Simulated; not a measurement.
# From HSE06 to G0W0: GaAs (honeycomb monolayer), part 2 of 2

Aim: the quasiparticle gap of GaAs (honeycomb monolayer), starting from HSE06.

HSE06, then G0W0 on it, plane waves, PAW. Known limits of the many-body steps: finite bands, screening cutoff and k mesh; no spin-orbit coupling in G0W0; d shells not analysed.

So far. Step 2 (The starting point: HSE06): Over mesh and listed points the gap is 1.983 eV, from k = (0.333, 0.333, 0.000) to k = Γ. The least direct gap found is 2.207 eV, at k = Γ. The program's warnings for this run: xc potential rough in thin density.

In doubt: masses and optical values from hybrid runs of this build are listed as unsure (step 3), which bears on the screening that GW takes from such a start.

### Step 3. One-shot GW

G0W0 replaces the xc potential by a self-energy built once from the orbitals of the start. Levels are corrected in the window of bands that the input names, at points of the mesh.

This step: G0W0 on HSE06, plane waves, PAW; PAW set soft_1.

File input.yaml:

```yaml
crystal:
  lattice:
    - [4.0434596899, 0.0, 0.0]
    - [-2.021729845, 3.5017388106, 0.0]
    - [0.0, 0.0, 24.4]
  atoms:
    - { symbol: Ga, position: [0.3333333333, 0.6666666667, 0.4880720305] }
    - { symbol: As, position: [0.6666666667, 0.3333333333, 0.5119279695] }
  periodic: [true, true, false]
kpoints:
  mp_grid: { grid: [6, 6, 1] }
hamiltonian:
  xc: hse06
  pseudopotentials: { kind: paw, paw: { folder: soft_1 } }
scf:
  occupations: { method: fixed }
gw:
  n_empty_bands: 311
  ecut_chi: 54.0
  qp_bands: [v2, c2]
  qp_kpoints: band_edges
  screening: { model: contour_deformation }
```

Command:

```sh
$ dft run input.yaml --threads 4 --pin off --max-ram 17510MiB --backend cpu --events-out ev --progress --plain --runs-dir out
```

Numbers of over 12 decimals in the logs are rounded to 6 here.

Output:

```text
[...]
Crystal: 2 atoms, lattice volume = 345.483 Å³
Basis set: ecut = 420 eV, 6789 PW (Γ)
Bands: 18, of which v1, the nominal top of the filled ones, is band 14 counted from 1 (13 counted from 0)
Symmetry: 6 space group operations
[...]
k-points: 7 of 36 (time reversal used)
[...]
SCF iter   6: F=-8639.051465 eV  HF=-8639.051485 eV  |F-HF|=2.03e-5  |Δ(HF+E_count)|=   3.49e-4  Δρ=1.69e-4  dr2=5.82e-5  ethr=1.97e-6  ⟨swp⟩=6.7  Hψ=505  notcnv=0  defer=4
SCF 1 stopped early in 6 iterations: F = -8639.051465 eV  dr2 = 5.82e-5
[...]
Frozen-core exchange: fock
SCF iter   1: F=—  HF=-8640.681500 eV  |F-HF|=—  |Δ(HF+E_count)|=         —  Δρ=5.29e-3  dr2=4.90e-2  ethr=2.08e-6  ⟨swp⟩=14.6  Hψ=842  notcnv=0
[...]
SCF iter   6: F=-8640.669723 eV  HF=-8640.669723 eV  |F-HF|=2.85e-7  |Δ(HF+E_count)|=   7.91e-6  Δρ=1.62e-5  dr2=4.97e-6  ethr=7.77e-8  ⟨swp⟩=4.3  Hψ=382  notcnv=0  defer=1
SCF 2 stopped early in 6 iterations: F = -8640.669723 eV  dr2 = 4.97e-6
hybrid outer 1: dexx = +1.241e-2 eV, tail = 7.09e-5 eV
[...]
Frozen-core exchange: fock
SCF iter   1: F=—  HF=-8640.669819 eV  |F-HF|=—  |Δ(HF+E_count)|=         —  Δρ=2.64e-5  dr2=2.49e-6  ethr=1.27e-6  ⟨swp⟩=4.3  Hψ=313  notcnv=0
[...]
SCF iter   4: F=-8640.669823 eV  HF=-8640.669823 eV  |F-HF|=4.91e-8  |Δ(HF+E_count)|=   3.32e-8  Δρ=1.59e-6  dr2=1.30e-8  ethr=2.62e-11  ⟨swp⟩=3.1  Hψ=639  notcnv=0  defer=1
SCF 3 converged in 4 iterations: F = -8640.669823 eV  dr2 = 1.30e-8
[...]
NSCF: frozen V_eff on 7 k-points
Exchange-term sweep: 0 of 7 (spin, k) points
Exchange-term sweep: 1 of 7 (spin, k) points
Exchange-term sweep: 2 of 7 (spin, k) points
Exchange-term sweep: 3 of 7 (spin, k) points
Exchange-term sweep: 4 of 7 (spin, k) points
Exchange-term sweep: 5 of 7 (spin, k) points
Exchange-term sweep: 6 of 7 (spin, k) points
Exchange-term sweep: 7 of 7 (spin, k) points
G₀W₀ screening: q 1/7
[... further progress lines ...]
[...]
Free energy (F): -8640.669823 eV
Frozen-core exchange: fock
[...]
Internal energy: -8640.669823 eV  (E = F + TS)
E sigma→0 (E₀):  -8640.669823 eV
Fermi energy:    -5.569974 eV
[...]
--- Band table (eV; the first three rows and the last of 7) ---
  k-point 0: bands = [... 10 lower, -17.7842, -8.2490, -5.7391, -5.7391, -3.6422, -1.6109]
  k-point 1: bands = [... 10 lower, -17.5027, -8.6622, -7.1924, -6.2232, -2.3019, -1.3351]
  k-point 2: bands = [... 10 lower, -16.7669, -10.8229, -6.9558, -6.7169, -2.6049, -1.6786]
  k-point 6: bands = [... 10 lower, -15.9309, -11.9863, -8.9967, -5.5700, -3.1017, 0.5105]
  the weakly bound empty levels are not read free of the cell's end (exact_exchange)
  guard bands above this table: 2 of the run's 18 bands. The solve was not asked for them (output.publish_guard_bands: true or output.eigenvalues: true publishes all)
--- G₀W₀: contour deformation, 6 samples at zero and on the imaginary axis and 3 off it, 36 q-points, 311 empty bands' worth ---
  eigenvalues of the whole cell's RPA ε∞ on this k-mesh (on a slab, of 1 + 4πα/V) = 1.1169, 2.8340, 2.8340; static W/v taken at q = 0 is 0.576219
  gw.qp_kpoints: band_edges: 6 of 7 stored k-points solved, in 1 pass; an edge of the gap read off the rows below is read off those points alone
    valence top: of the k-points left out ik 4 came nearest to being solved in a further pass, in band 14 (counted from 1, as in the quasiparticle table): it holds the edge there only if its correction is more favourable than any solved in that band by at least 1.232 eV; those differ by 0.122 eV
    conduction bottom: of the k-points left out ik 4 came nearest to being solved in a further pass, in band 15 (counted from 1, as in the quasiparticle table): it holds the edge there only if its correction is more favourable than any solved in that band by at least 1.438 eV; those differ by 0.306 eV
    ik  band        ε_KS         Σx   Σc(E_QP)       V_xc       Z   E_QP_lin       E_QP  E_QP is
     0    13     -5.7391   -16.5857     1.2007   -15.1772  0.7477    -5.9481    -5.9468  root
     0    14     -5.7391   -16.5857     1.2007   -15.1772  0.7477    -5.9481    -5.9468  root
     0    15     -3.6422    -9.9922    -2.8783   -13.5442  0.7611    -2.9538    -2.9685  root
     0    16     -1.6109    -2.9226    -2.1859    -5.3126  0.7996    -1.4055    -1.4069  root
     1    13     -7.1924   -14.1401     1.6334   -12.2067  0.7061    -7.4968    -7.4924  root
     1    14     -6.2232   -16.2666     1.3082   -14.7420  0.7417    -6.4410    -6.4395  root
     1    15     -2.3019    -8.5936    -2.9963   -12.1317  0.7484    -1.7488    -1.7601  root
     1    16     -1.3351    -4.2770    -2.5506    -7.1162  0.7797    -1.0433    -1.0465  root
     2    13     -6.9558   -15.9966     1.5356   -14.2453  0.7304    -7.1732    -7.1716  root
     2    14     -6.7169   -13.4723     1.4916   -11.6512  0.7092    -7.0512    -7.0464  root
     2    15     -2.6049    -8.0156    -3.0302   -11.5408  0.7466    -2.1012    -2.1100  root
     2    16     -1.6786    -5.8498    -3.1301    -9.3121  0.7465    -1.3418    -1.3463  root
     3    13     -7.2542   -15.9178     1.6346   -14.0735  0.7253    -7.4654    -7.4638  root
     3    14     -6.0927   -13.8161     1.2630   -12.2463  0.7220    -6.4029    -6.3994  root
     3    15     -3.1817    -7.3117    -2.8021   -10.5445  0.7496    -2.7449    -2.7511  root
     3    16     -2.1880    -6.4237    -3.1607    -9.9570  0.7594    -1.8107    -1.8154  root
     5    13     -8.1679   -15.3600     1.8567   -13.2946  0.7020    -8.3788    -8.3767  root
     5    14     -6.0361   -13.7123     1.2478   -12.1429  0.7233    -6.3615    -6.3577  root
     5    15     -2.7850    -6.7808    -2.9156   -10.0895  0.7418    -2.3862    -2.3918  root
     5    16     -0.5922    -7.3640    -3.4819   -11.2643  0.7331    -0.1662    -0.1738  root
     6    13     -8.9967   -15.0981     2.1914   -12.7274  0.6764    -9.1767    -9.1760  root
     6    14     -5.5700   -14.1213     1.1473   -12.6747  0.7293    -5.8723    -5.8693  root
     6    15     -3.1017    -6.3420    -2.9277    -9.6374  0.7456    -2.7293    -2.7340  root
     6    16      0.5105    -3.5303    -3.0614    -6.7267  0.7850     0.6457     0.6455  root
```

Wall time 5.3 min (4 threads of Arm Neoverse V1, shared host); peak memory 4.6 GiB; 20 min of CPU time.

Numbers from this step:

| Quantity | Value |
| --- | --- |
| bands summed | 325 |
| plane waves in the screening matrix | 335 |
| q-points in the mesh | 36 |
| G0W0 gap over the corrected points | 2.901 eV |
| k of the valence top | 0.3333, 0.3333, 0 |
| k of the conduction bottom | 0, 0, 0 |
| starting gap on the mesh | 1.928 eV |
| Z at the valence top | 0.7293 |
| Z at the conduction bottom | 0.7611 |
| least direct G0W0 gap over the corrected points | 2.978 eV |

Over 6 of 7 irreducible mesh points the G0W0 gap is 2.901 eV, from k = (0.333, 0.333, 0.000) to k = Γ. The HSE06 gap of this run on the mesh is 1.928 eV. The two states that bound the G0W0 gap lie that far apart at the start, so the correction of the gap is 2.901 − 1.928 = +0.973 eV. The start of this run differs from the step before in mesh (3×3×1 and 6×6×1).

Labels follow the order of the start: v1 is the top filled band, c1 the lowest empty one; levels that stay degenerate share a row, the window can cut a multiplet, doubted levels are not marked in this list, bands outside the window were not corrected, and the list may be a part of the corrected levels. Levels before and after the correction, in eV, zero at the valence-band top of each column:

```
       conduction bottom  valence top
HSE06               1.93         0.00
 G0W0               2.90         0.00
```

```
                    level  occupation  energy (eV)
HSE06             Γ v2-v1           2       -0.169
HSE06                Γ c1           0        1.928
HSE06                Γ c2           0        3.959
HSE06  (0.333 0.333 0) v2           2       -3.427
HSE06  (0.333 0.333 0) v1           2        0.000
HSE06  (0.333 0.333 0) c1           0        2.468
HSE06  (0.333 0.333 0) c2           0        6.080
 G0W0             Γ v2-v1           2       -0.078
 G0W0                Γ c1           0        2.901
 G0W0                Γ c2           0        4.462
 G0W0  (0.333 0.333 0) v2           2       -3.307
 G0W0  (0.333 0.333 0) v1           2        0.000
 G0W0  (0.333 0.333 0) c1           0        3.135
 G0W0  (0.333 0.333 0) c2           0        6.515
```

The parts of the quasiparticle energy for the two states that bound the G0W0 gap, in eV on the run's own scale (QP = start + Σx + Σc − Vxc, with Σc at the quasiparticle energy):

```
             edge                      k  band   start       Σx      Σc      Vxc      Z      QP
      valence top  (0.333, 0.333, 0.000)    14  −5.570  −14.121   1.147  −12.675  0.729  −5.869
conduction bottom                      Γ    15  −3.642   −9.992  −2.878  −13.544  0.761  −2.969
```

For a hybrid start, Vxc holds its share of exact exchange.

### Step 4. Side by side

Each gap is the least one over the points named; times are wall times on shared hosts, not benchmarks. A G0W0 time includes the run's own self-consistent start. Runs with listed points see these and the mesh alone, so an edge that moves elsewhere is missed.

```
     level   mesh       files, cutoff  bands summed, screening                          points  gap (eV)            valence top  conduction bottom  least direct gap (eV)     time
     HSE06  3×3×1  soft_1 PAW, 420 eV                        -          mesh and listed points     1.983  (0.333, 0.333, 0.000)                  Γ                  2.207     22 s
G0W0@HSE06  6×6×1  soft_1 PAW, 420 eV               325, 54 eV  6 of 7 irreducible mesh points     2.901  (0.333, 0.333, 0.000)                  Γ                  2.978  5.3 min
```

### Step 5. Outcome

| Property | Result |
| --- | --- |
| HSE06 gap over mesh and listed points | 1.983 eV, from k = (0.333, 0.333, 0.000) to k = Γ |
| G0W0@HSE06 gap over 6 of 7 irreducible mesh points | 2.901 eV, from k = (0.333, 0.333, 0.000) to k = Γ |
| GW settings | 6×6×1 mesh, 311 empty bands, screening to 54 eV, PAW set soft_1 files |
| known limits | finite bands, screening cutoff and k mesh; no spin-orbit coupling in G0W0; d shells not analysed |

In words: Over 6 of 7 irreducible mesh points the G0W0 gap is 2.901 eV, from k = (0.333, 0.333, 0.000) to k = Γ. The HSE06 gap of this run on the mesh is 1.928 eV. The two states that bound the G0W0 gap lie that far apart at the start, so the correction of the gap is 2.901 − 1.928 = +0.973 eV. The valence state moves by −5.869 − (−5.570) = −0.299 eV and the conduction state by −2.969 − (−3.642) = +0.673 eV, on the run's own scale; how far single levels stand from their limit in bands is not shown. Both edges that HSE06 shows over mesh and listed points lie at k points where levels were corrected. Levels at other points were not corrected, so a lower G0W0 gap elsewhere in the zone is not ruled out. No second run with other bands and screening cutoff is shown, so the distance to the basis limit is not known. On another start, G0W0@PBE runs of this series (6×6×1 mesh, soft_1 PAW; not shown as steps) give 2.133 eV with 124 bands and 27 eV, 2.167 eV with 325 bands and 54 eV and 2.132 eV with 683 bands and 90 eV. G0W0 on other starts in this series, not shown as steps and not all at these settings: 2.167 eV on PBE (6×6×1, soft_1 PAW, 325 bands, 54 eV). Two runs of this series at another level, not shown as steps, test spin-orbit coupling. PBE+SOC against PBE: 1.119 − 1.123 = −0.004 eV, with the same mesh, set of files (read in its fully relativistic form for the spin-orbit run) and cutoff, and both edges at the same k points. What spin-orbit coupling does to the G0W0 levels was not computed, so no sum with the G0W0 gap is formed. The G0W0 runs are scalar-relativistic. One-shot GW is known to converge slowly in bands for compounds with shallow d shells. The cell holds Ga; the filling of the d shell and its place against the gap were not analysed here. No pair of G0W0 runs that differ in the mesh alone is shown (6×6×1 is a supercell whose nearest images lie 24 Å apart), so the error from the mesh is not known here. G0W0 is shown with one set of atomic data (soft_1 PAW), so the error from the files is not known here.

[Paths, hosts, dates, memory and timing lines, banners, echoed tables and standing remarks are left out of the program output.]

[Logs are printed without paths, hosts, clocks, repeated set-up lines and the standing remarks that a program may print on its own settings, such as how far it seeks lower states.]

[Runs of the session that timed out or met a known fault of the program may be left out.]

[Cells called generated may have been cut or substituted from an entry of the Crystallography Open Database or the Materials Project.]

[Hosts, paths, dates, database ids (printed as entryN), source tags and the programs' standing remarks are cut or masked in the printed files.]
